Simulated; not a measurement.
# SnSe (model cell, started as zinc blende), mode at q = (0, -0.5, -0.5) of 57.8i cm⁻¹, pattern of space group no. 31: energy from the parent against largest atomic shift, fitted and tested on a withheld row

System: SnSe (model cell, started as zinc blende), mode at q = (0, -0.5, -0.5) of 57.8i cm⁻¹, pattern of space group no. 31, 2 Sn and 2 Se in the cell. Cell as run: a = 4.709, b = 4.709, c = 6.659 Å, angles 90.0, 90.0, 90.0°, 4 atoms. From the study “What SnSe (model cell, started as zinc blende) distorts into”.

Method: DFT PBEsol, scalar-relativistic, plane waves, PAW. Settings shared by all rows: cutoff 420 eV, Methfessel-Paxton occupations, smearing width 0.15 eV. Each path keeps the symmetry of its pattern, so a lower phase may lie along a pattern not tried. Spin-orbit coupling is left out, which can matter for the heavy elements here. A phonon run warned that its eigensolver left some bands unconverged in a pass. The starting cell was built on a prototype and not taken from a measurement, so the phase need not exist.

Results; the value marked ? is withheld:

| largest atomic shift (Å) | energy from the parent (meV/atom) |
| --- | --- |
| 0 | 0.00 |
| 0.04 | -0.37 |
| 0.08 | -1.46 |
| 0.14 | -4.17 |
| 0.22 | -8.52 |
| 0.32 | ? |
| 0.45 | -6.20 |
| 0.6 | 24.61 |

**Question.** Fit the rows given and predict the energy from the parent at largest atomic shift = 0.32 Å.

**Law.** Measured from the parent, where it is zero, the energy is expanded in even powers of the amplitude, as for a mode whose two signs are alike. In symbols, E = c2 u² + c4 u⁴ + c6 u⁶, with energy from the parent in meV/atom.

**Fit.** Least squares on 6 rows gives c2 = -232.787, c4 = 1206.62 and c6 = -1028.06.

| largest atomic shift (Å) | computed | fit | computed − fit |
| --- | --- | --- | --- |
| 0.04 | -0.37 | -0.369 | -0.001 |
| 0.08 | -1.46 | -1.441 | -0.019 |
| 0.14 | -4.17 | -4.107 | -0.063 |
| 0.22 | -8.52 | -8.557 | 0.037 |
| 0.45 | -6.20 | -6.197 | -0.003 |
| 0.6 | 24.61 | 24.609 | 0.001 |

The quadratic term is negative, so the parent is unstable along this mode; the fit's minimum lies at u = 0.336 Å, 12.4 meV/atom down.

**Prediction.** At largest atomic shift = 0.32 Å the law predicts -12.289 meV/atom. The computed value is -11.93 meV/atom, 0.359 above the prediction (2.9 % of it). The row lies between fitted rows, so this is an interpolation. The miss is 12 times the rms residual of the fit, 0.031.

Measured cost of this study's runs, whether or not they are used above (PBEsol, SnSe, cutoff 420 eV), all on 4 threads of Arm Neoverse V2, shared host:

| run | atoms | k-mesh | q-mesh | runs | wall time |
| --- | --- | --- | --- | --- | --- |
| SCF | 2 | 6×6×6 | – | 1 | 1.2 s |
| cell relaxation | 2 | 10×10×10 | – | 1 | 6.4 s |
| cell relaxation | 2 | 12×12×12 | – | 1 | 7.7 s |
| SCF | 2 | 12×12×12 | – | 1 | 2.2 s |
| DFPT phonons | 2 | 12×12×12 | – | 1 | 18 s |
| DFPT phonons | 2 | 12×12×12 | 4×4×4 | 1 | 7.6 min |
| SCF | 4 | 8×8×6 | – | 8 | 5.6 to 13 s each |

[Hosts, paths, dates, database ids (printed as entryN), source tags and the programs' standing remarks are cut or masked in the printed files.]
